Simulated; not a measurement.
# What other settings do to the phonons of Na2PC2N (built on the sites of a database entry of NaCN)

Which inputs matter for the phonons of Na2PC2N (built on the sites of a database entry of NaCN), and which break the run?

Main program and level: unnamed code; DFT PBEsol, scalar-relativistic, plane waves, PAW.

The structure was built from a prototype and need not be the compound's stable phase.

### Step 1. Set-up

The structure is orthorhombic, space group Pmm2 (No. 25). Conventional cell: a = 3.956 Å, b = 5.431 Å, c = 5.391 Å, α = 90.00°, β = 90.00°, γ = 90.00°. Nearest to Na lie 4 C at 2.73 to 2.76 Å and 2 N at 3.02 Å and 2 P at 3.02 Å. Na has 4 C at 2.48 to 2.72 Å and 2 N at 3.03 Å and 2 P at 3.04 Å nearest. Nearest to C lie 1 P at 1.58 Å and 4 Na at 2.48 to 2.73 Å. Nearest to C lie 1 N at 1.18 Å and 4 Na at 2.72 to 2.76 Å. Nearest to N lie 1 C at 1.18 Å and 4 Na at 3.02 to 3.03 Å. Nearest to P lie 1 C at 1.58 Å and 4 Na at 3.02 to 3.04 Å. Farther neighbours and most contacts between anions are not listed.

### Step 2. Zone-centre response

The cell comes from relaxations at this level that are not shown. The zone centre comes first: it holds the modes that light can see, as far as symmetry allows. The response to a homogeneous field gives the Born charges and the dielectric tensor.

input.yaml reads:

```yaml
crystal:
  lattice:
    - [3.9558565659, 0.0, 0.0]
    - [0.0, 5.4306410502, 0.0]
    - [0.0, 0.0, 5.3906433928]
  atoms:
    - { symbol: Na, position: [0.0, 0.0, 0.1766967474] }
    - { symbol: Na, position: [0.5, 0.5, 0.8518125945] }
    - { symbol: C, position: [0.0, 0.5, 0.1295315049] }
    - { symbol: C, position: [0.5, 0.0, 0.8187778988] }
    - { symbol: "N", position: [0.5, 0.0, 0.6004647847] }
    - { symbol: P, position: [0.0, 0.5, 0.4227164697] }
kpoints:
  mp_grid: { grid: [6, 4, 4] }
hamiltonian:
  xc: pbesol
scf:
  occupations: { method: fixed }
output:
  eigenvalues: true
phonons:
  method: dfpt
  dielectric: true
  rigid_motions: translations
```

Started as:

```bash
> dft run input.yaml --threads 8 --pin off --max-ram 14336MiB --backend cpu --events-out ev --progress --plain --runs-dir out
```

Numbers of over 12 decimals in the logs are rounded to 6 here.

The log of the run:

```text
Engine: dft, aarch64-unknown-linux-gnu
Pseudopotentials: kind: paw
Pseudopotential: Na, paw, valence charge 9, recommended cutoff 420 eV (normal), Na.paw
Pseudopotential: C, paw, valence charge 4, recommended cutoff 420 eV (normal), C.paw
Pseudopotential: N, paw, valence charge 5, recommended cutoff 420 eV (normal), N.paw
Pseudopotential: P, paw, valence charge 5, recommended cutoff 420 eV (normal), P.paw
Functional definition: PBEsol
  exchange = pbesol_x
  correlation = pbesol_c
Crystal: 6 atoms, lattice volume = 115.806 Å³
Basis set: ecut = 420 eV, 2269 PW (Γ), exchange–correlation on 54×80×80 points (8 copies of the dense FFT grid, shifted against one another)
Bands: 24, of which v1, the nominal top of the filled ones, is band 18 counted from 1 (17 counted from 0)
Symmetry: 4 space group operations
k-points: 52 of 96 (irreducible under 1 space group operation, time reversal used)
Non-local potential: Na, projectors of the file, l = 0: 3, l = 1: 2, l = 2: 1
Non-local potential: C, projectors of the file, l = 0: 2, l = 1: 2, l = 2: 1
Non-local potential: N, projectors of the file, l = 0: 2, l = 1: 2, l = 2: 1
Non-local potential: P, projectors of the file, l = 0: 2, l = 1: 2, l = 2: 2
PAW form: soft (Blöchl's): semilocal exchange-correlation on the pseudo side does not see the compensation charge
PAW frozen core: Na, regenerated for the run's functional, and the local potential with it (the file was generated under x = pbe(κ = 0.804, μ = 0.219515), c = pbe(β = 0.066725))
PAW frozen core: C, regenerated for the run's functional, and the local potential with it (the file was generated under x = pbe(κ = 0.804, μ = 0.219515), c = pbe(β = 0.066725))
PAW frozen core: N, regenerated for the run's functional, and the local potential with it (the file was generated under x = pbe(κ = 0.804, μ = 0.219515), c = pbe(β = 0.066725))
PAW frozen core: P, regenerated for the run's functional, and the local potential with it (the file was generated under x = pbe(κ = 0.804, μ = 0.219515), c = pbe(β = 0.066725))
PAW one-centre angular grid: Na, 110 points (default); XC on 64 Gauss nodes
PAW one-centre angular grid: C, 110 points (default); XC on 64 Gauss nodes
PAW one-centre angular grid: N, 110 points (default); XC on 64 Gauss nodes
PAW one-centre angular grid: P, 110 points (default); XC on 64 Gauss nodes
Initial density: superposition of atomic densities (neutral atoms: chi_scale 0, normalization atom), corrected by the library's trained network
Initial wavefunctions: pseudopotential atomic-orbital guess
Functional: x = pbesol(κ = 0.804, μ = 0.123457), c = pbesol(β = 0.046)
SCF iter   1: F=—  HF=-4561.498129 eV  |F-HF|=—  |Δ(HF+E_count)|=         —  Δρ=5.91e-3  dr2=5.84e-2  ethr=1.77e-3  ⟨swp⟩=5.0  Hψ=5094  notcnv=0  defer=192
preconditioner: auto → Resta (q_TF=auto, 2.246 Å⁻¹)  ε∞=3.9  [insulator: Δε(μ)=2.182 eV  Ē_g=8.570 eV  n_scr=18 (ndim 8)  ℏωp=14.6 eV  f_vac=0.045  ε∞_Penn≈3.9]
SCF iter   2: F=—  HF=-4561.491398 eV  |F-HF|=—  |Δ(HF+E_count)|=   6.73e-3  Δρ=2.52e-3  dr2=1.19e-2  ethr=1.62e-4  ⟨swp⟩=2.7  Hψ=2084  notcnv=0  defer=208
SCF iter   3: F=—  HF=-4561.491251 eV  |F-HF|=—  |Δ(HF+E_count)|=   1.47e-4  Δρ=1.15e-3  dr2=2.63e-3  ethr=3.30e-5  ⟨swp⟩=2.3  Hψ=1735  notcnv=0  defer=208
SCF iter   4: F=—  HF=-4561.491782 eV  |F-HF|=—  |Δ(HF+E_count)|=   5.30e-4  Δρ=6.24e-4  dr2=6.96e-4  ethr=7.31e-6  ⟨swp⟩=2.3  Hψ=1481  notcnv=0  defer=208
SCF iter   5: F=—  HF=-4561.491992 eV  |F-HF|=—  |Δ(HF+E_count)|=   2.10e-4  Δρ=3.27e-4  dr2=2.06e-4  ethr=1.93e-6  ⟨swp⟩=2.0  Hψ=1748  notcnv=0  defer=208
SCF iter   6: F=—  HF=-4561.491990 eV  |F-HF|=—  |Δ(HF+E_count)|=   1.51e-6  Δρ=7.05e-5  dr2=1.06e-5  ethr=5.74e-7  ⟨swp⟩=2.0  Hψ=1426  notcnv=0  defer=204
SCF iter   7: F=—  HF=-4561.492002 eV  |F-HF|=—  |Δ(HF+E_count)|=   1.12e-5  Δρ=1.84e-5  dr2=6.43e-7  ethr=2.95e-8  ⟨swp⟩=2.5  Hψ=1968  notcnv=0  defer=202
SCF iter   8: F=—  HF=-4561.492003 eV  |F-HF|=—  |Δ(HF+E_count)|=   1.91e-6  Δρ=6.14e-6  dr2=5.61e-8  ethr=1.79e-9  ⟨swp⟩=2.0  Hψ=1970  notcnv=0  defer=201
SCF iter   9: F=—  HF=-4561.492003 eV  |F-HF|=—  |Δ(HF+E_count)|=   1.16e-8  Δρ=1.78e-6  dr2=5.48e-9  ethr=1.56e-10  ⟨swp⟩=2.0  Hψ=2095  notcnv=0  defer=201
SCF iter  10: F=—  HF=-4561.492003 eV  |F-HF|=—  |Δ(HF+E_count)|=   3.32e-9  Δρ=3.91e-7  dr2=2.57e-10  ethr=1.52e-11  ⟨swp⟩=3.0  Hψ=2316  notcnv=0  defer=201
SCF iter  11: F=-4561.492003 eV  HF=-4561.492003 eV  |F-HF|=7.28e-12  |Δ(HF+E_count)|=  2.40e-10  Δρ=8.69e-8  dr2=1.33e-11  ethr=1.00e-12  ⟨swp⟩=14.4  Hψ=8662  notcnv=0
SCF 1 converged in 11 iterations: F = -4561.492003 eV  dr2 = 1.33e-11
  greatest PAW one-centre occupation: 0.999 electrons in one spin orbital (limit 2), on the Na atom at site 1 (counted from 0), in its partial waves of l = 0
DFPT response loops at Γ: preconditioner auto → Resta (q_TF=auto, 2.246 Å⁻¹)  ε∞=5.2 (no band partly filled); β = 1.00, the filter's whole step (`scf.mixing.beta` (0.50) is not read by the response loops at its default; to damp them type it under 1.00, their step now; it binds the ground state too); Broyden in place of MSR1
── the response to a field inside a basis, on 6×4×4 k-points: an SCF that follows is theirs, and a resumed run solves both again ──
Bands: 19, of which v1, the nominal top of the filled ones, is band 18 counted from 1 (17 counted from 0)
k-points: 12 of 96 (time reversal used)
Initial density: handed on by an earlier stage of this run
Initial wavefunctions: pseudopotential atomic-orbital guess (no wavefunctions were taken with the density)
Eigensolver: Dense (12 Hₖ)
SCF iter   1: F=—  HF=-4561.489751 eV  |F-HF|=—  |Δ(HF+E_count)|=         —  Δρ=1.90e-4  dr2=8.07e-6  ethr=1.00e-1
preconditioner: auto → Resta (q_TF=auto, 2.246 Å⁻¹)  ε∞=6.2  [insulator: Δε(μ)=2.557 eV  Ē_g=6.404 eV  n_scr=18 (ndim 8)  ℏωp=14.6 eV  f_vac=0.034  ε∞_Penn≈6.2]
SCF iter   2: F=—  HF=-4561.489758 eV  |F-HF|=—  |Δ(HF+E_count)|=   6.62e-6  Δρ=9.54e-5  dr2=2.03e-6  ethr=2.24e-8
SCF iter   3: F=—  HF=-4561.489761 eV  |F-HF|=—  |Δ(HF+E_count)|=   2.99e-6  Δρ=2.85e-5  dr2=6.45e-7  ethr=5.65e-9
SCF iter   4: F=-4561.489761 eV  HF=-4561.489761 eV  |F-HF|=6.58e-9  |Δ(HF+E_count)|=   2.47e-8  Δρ=5.08e-6  dr2=2.19e-8  ethr=1.79e-9
SCF 1 converged in 4 iterations: F = -4561.489761 eV  dr2 = 2.19e-8
DFPT response loops at Γ: preconditioner auto → Resta (q_TF=auto, 2.246 Å⁻¹)  ε∞=4.8 (no band partly filled); β = 1.00, the filter's whole step (`scf.mixing.beta` (0.50) is not read by the response loops at its default; to damp them type it under 1.00, their step now; it binds the ground state too); Broyden in place of MSR1
SCF converged after 11 iterations
Free energy (F): -4561.492003 eV
Harris-Foulkes:  -4561.492003 eV  (|F-HF|=7.28e-12)
Internal energy: -4561.492003 eV  (E = F + TS)
E sigma→0 (E₀):  -4561.492003 eV
Fermi energy:    1.159125 eV
--- Per-component energies (eV) ---
  E_band       = -514.015833
  E_kinetic    = 605.691912
  E_local      = -3436.896178  (includes V_loc(G=0)·N_el)
  E_nonlocal   = 371.111650
  E_hartree    = 1204.291334
  E_xc         = -286.115348
  E_vxc        = -345.517401  (∫ρ·V_xc dr)
  E_paw        = -1373.254996  (= ΣΔE_a)
  E_vpaw       = -116.988448  (= ΣTr[D̂ρ^β])
  E_aug_tail   = 0.000045  (compensation charges beyond the density's cutoff)
  E_ewald      = -1646.546206
  E_core_change = 0.225783  (= ΣΔE_core)
  E_smearing   = -0.000000  (= −TS)
  E_closure    = 0.000000  (closes the sum)
  Σ components = -4561.492003   (vs F -4561.492003, Δ=0.00e0)
--- Band table (eV; the first three rows and the last of 52) ---
  k-point 0: bands = [... 14 lower, -1.1235, 0.0529, 0.2642, 0.7556, 4.3163, 5.3315, 6.8275, 6.9602, ... 2 higher]
  k-point 1: bands = [... 14 lower, -0.6934, -0.0716, 0.6222, 0.7448, 4.3781, 5.2825, 6.5913, 6.6898, ... 2 higher]
  k-point 2: bands = [... 14 lower, -0.3201, -0.2056, 0.7337, 1.0379, 4.4552, 5.2360, 6.3862, 6.4307, ... 2 higher]
  k-point 51: bands = [... 14 lower, -0.6249, -0.2243, -0.1897, 1.1591, 3.5532, 4.5027, 5.7889, 6.4409, ... 2 higher]
--- Phonons (Γ-DFPT): 18 representative perturbations + reference, on 52 of 96 k-points (Σ response iterations 56) ---
  k mesh reduced under 1 symmetry operation, with k and −k counted as one. Each operation leaves every solved perturbation unchanged. A smaller set is not considered because the run solves the response to a homogeneous field
  ASR residual: 4.237e-4 → 0.000e0 eV/Å²; symmetrization residual: 6.603e-6 eV/Å²
  ASR residual per site (eV/Å²): 1.17e-4 4.24e-4 5.07e-5 1.43e-4 5.63e-5 3.98e-5
  Γ frequencies (cm⁻¹): -61.77 0.00 0.00 0.00 38.70 69.59 82.97 91.99 102.28 106.55 117.56 172.52 196.16 200.23 232.10 263.24 1251.89 2082.20
  ε∞ (high-frequency dielectric tensor):
        2.556001     0.000000     0.000000
        0.000000     2.626569     0.000000
        0.000000     0.000000     3.422552
  softest optical mode at Γ: -61.77 cm⁻¹; the repairs (sum rule, projections) moved no ω² at Γ by more than (2.78 cm⁻¹)²
  Born effective charges Z* (e; rows j = field, columns β = displacement):
    site 0:
         0.99863    0.00000    0.00000
         0.00000    1.26334    0.00000
         0.00000    0.00000    1.03792
    site 1:
         1.05568    0.00000    0.00000
         0.00000    1.03977    0.00000
         0.00000    0.00000    1.34603
    site 2:
        -0.99870    0.00000    0.00000
         0.00000   -0.95343    0.00000
         0.00000    0.00000   -0.29414
    site 3:
        -0.63543    0.00000    0.00000
         0.00000   -0.79633    0.00000
         0.00000    0.00000   -0.12570
    site 4:
        -0.54215    0.00000    0.00000
         0.00000   -0.67268    0.00000
         0.00000    0.00000   -1.15316
    site 5:
         0.12198    0.00000    0.00000
         0.00000    0.11934    0.00000
         0.00000    0.00000   -0.81096
  Z* charge neutrality: 6.881e-3 e pre-enforcement
  solved inside a basis spanned on kpoints, on 6×4×4 k-points, its susceptibility summed on 10×6×6: ε∞ is read to err by 9.4e-3, Z* by 1.2e-2 e (field_mesh: kpoints solves on kpoints); Z* is corrected for what the basis lacks
  optical modes at Γ without the LO–TO term, one row a degenerate level:
      ω (cm⁻¹)  modes    IR ((D/Å)²/amu)
        -61.77      1             0.1752
         38.70      1             1.1335
         69.59      1             0.6845
         82.97      1             1.2663
         91.99      1             0.0121
        102.28      1             1.4110
        106.55      1             1.4153
        117.56      1             0.5631
        172.52      1             1.9544
        196.16      1             2.3353
        200.23      1             2.8778
        232.10      1             0.1470
        263.24      1             2.7494
       1251.89      1             0.0000
       2082.20      1             0.7633
  optical modes at Γ + LO–TO along q̂ = [1.0000, 0.0000, 0.0000]:
      ω (cm⁻¹)  modes    IR ((D/Å)²/amu)
        -58.98      1             0.0121
         57.12      1             0.0298
         82.97      1             1.2663
         91.99      1             0.0121
[...]
optical modes at Γ + LO–TO along q̂ = [0.0000, 1.0000, 0.0000]:
      ω (cm⁻¹)  modes    IR ((D/Å)²/amu)
[...]
optical modes at Γ + LO–TO along q̂ = [0.0000, 0.0000, 1.0000]:
      ω (cm⁻¹)  modes    IR ((D/Å)²/amu)
[...]
90.98      1             0.0363
         91.99      1             0.0121
        106.55      1             1.4153
        117.56      1             0.5631
        134.26      1             0.8539
        172.52      1             1.9544
        200.23      1             2.8778
        232.10      1             0.1470
        237.63      1             4.1127
        263.24      1             2.7494
       1251.89      1             0.0000
       2083.19      1             0.7730
```

Elapsed: 58 s, on 8 threads of Arm Neoverse V1, shared host; peak memory 1 GiB; 6.8 min of CPU time.

Reading the cycles: dr2 is the Hartree energy of the density residual (eV), the measure of convergence; HF is the Harris–Foulkes estimate of the energy, which meets the free energy F at convergence.

A gap read on the k-mesh alone can miss the band edges.

This step gave:

```yaml
gap_on_the_k_mesh: 2.228 eV
volume_per_atom: 19.30 Å³
sum_rule_residual_before_enforcement: 4.24e-4 eV/Å²
miss_of_the_charge_sum_rule: 0.006881 e
estimated_error_of_the_dielectric_tensor: 0.009381
estimated_error_of_the_born_charges: 0.01157 e
point_group: mm2
highest_optical_mode_at_the_zone_centre_no_lo_to_term: 2082 cm⁻¹
lowest_optical_zone_centre_mode: -61.77 cm⁻¹
mean_high_frequency_dielectric_constant: 2.868
largest_born_charge_third_of_the_trace: 1.147 e
top_of_the_zone_centre_spectrum_with_the_field: 2083 cm⁻¹
```

Without the LO-TO term. Patterns of degenerate modes are one choice out of their space. Modes at Γ, with each element's share of the kinetic energy (negative means imaginary):

| mode | frequency (cm⁻¹) | symmetry | Na % | C % | N % | P % |
| --- | --- | --- | --- | --- | --- | --- |
| 1 | -61.8 | B1 | 35 | 9 | 12 | 44 |
| 2 | 0.0 | acoustic | 40 | 21 | 12 | 27 |
| 3 | 0.0 | acoustic | 40 | 21 | 12 | 27 |
| 4 | 0.0 | acoustic | 40 | 21 | 12 | 27 |
| 5 | 38.7 | B1 | 5 | 3 | 65 | 28 |
| 6 | 69.6 | B1 | 61 | 28 | 11 | 0 |
| 7 | 83.0 | A1 | 17 | 35 | 36 | 11 |
| 8 | 92.0 | B2 | 49 | 6 | 0 | 44 |
| 9 | 102.3 | A1 | 84 | 6 | 6 | 4 |
| 10 | 106.5 | B2 | 11 | 1 | 86 | 3 |
| 11 | 117.6 | B1 | 19 | 81 | 0 | 0 |
| 12 | 172.5 | B2 | 30 | 57 | 1 | 11 |
| 13 | 196.2 | A1 | 58 | 11 | 0 | 30 |
| 14 | 200.2 | B2 | 67 | 18 | 0 | 15 |
| 15 | 232.1 | B2 | 3 | 97 | 0 | 0 |
| 16 | 263.2 | B1 | 40 | 59 | 0 | 2 |
| 17 | 1251.9 | A1 | 0 | 73 | 0 | 27 |
| 18 | 2082.2 | A1 | 0 | 54 | 46 | 0 |

Displacements in mode 1 (-61.8 cm⁻¹), the largest set to 1:
```
Na1 -1.00  0.00  0.00
Na2 -0.28  0.00  0.00
C3  -0.64  0.00  0.00
C4  -0.36  0.00  0.00
N5   0.77  0.00  0.00
P6   0.99  0.00  0.00
```

Displacements in mode 6 (69.6 cm⁻¹), the largest set to 1:
```
Na1  1.00  0.00  0.00
Na2 -0.66  0.00  0.00
C3  -0.82  0.00  0.00
C4  -0.77  0.00  0.00
N5   0.66  0.00  0.00
P6   0.07  0.00  0.00
```

Before it was imposed, the acoustic sum rule was missed by 4.2e-4 eV/Å² and the charge sum rule by 0.0069 e. Small misses are needed for a sound result but don't prove that mesh and cutoff are converged. The lowest optical mode is imaginary, 61.8i cm⁻¹, so the energy falls along it.

(Part 1 of 2 ends here.)

[Logs are printed without paths, hosts, clocks, repeated set-up lines and the standing remarks that a program may print on its own settings, such as how far it seeks lower states.]

[Hosts, paths, dates, database ids (printed as entryN), source tags and the programs' standing remarks are cut or masked in the printed files.]
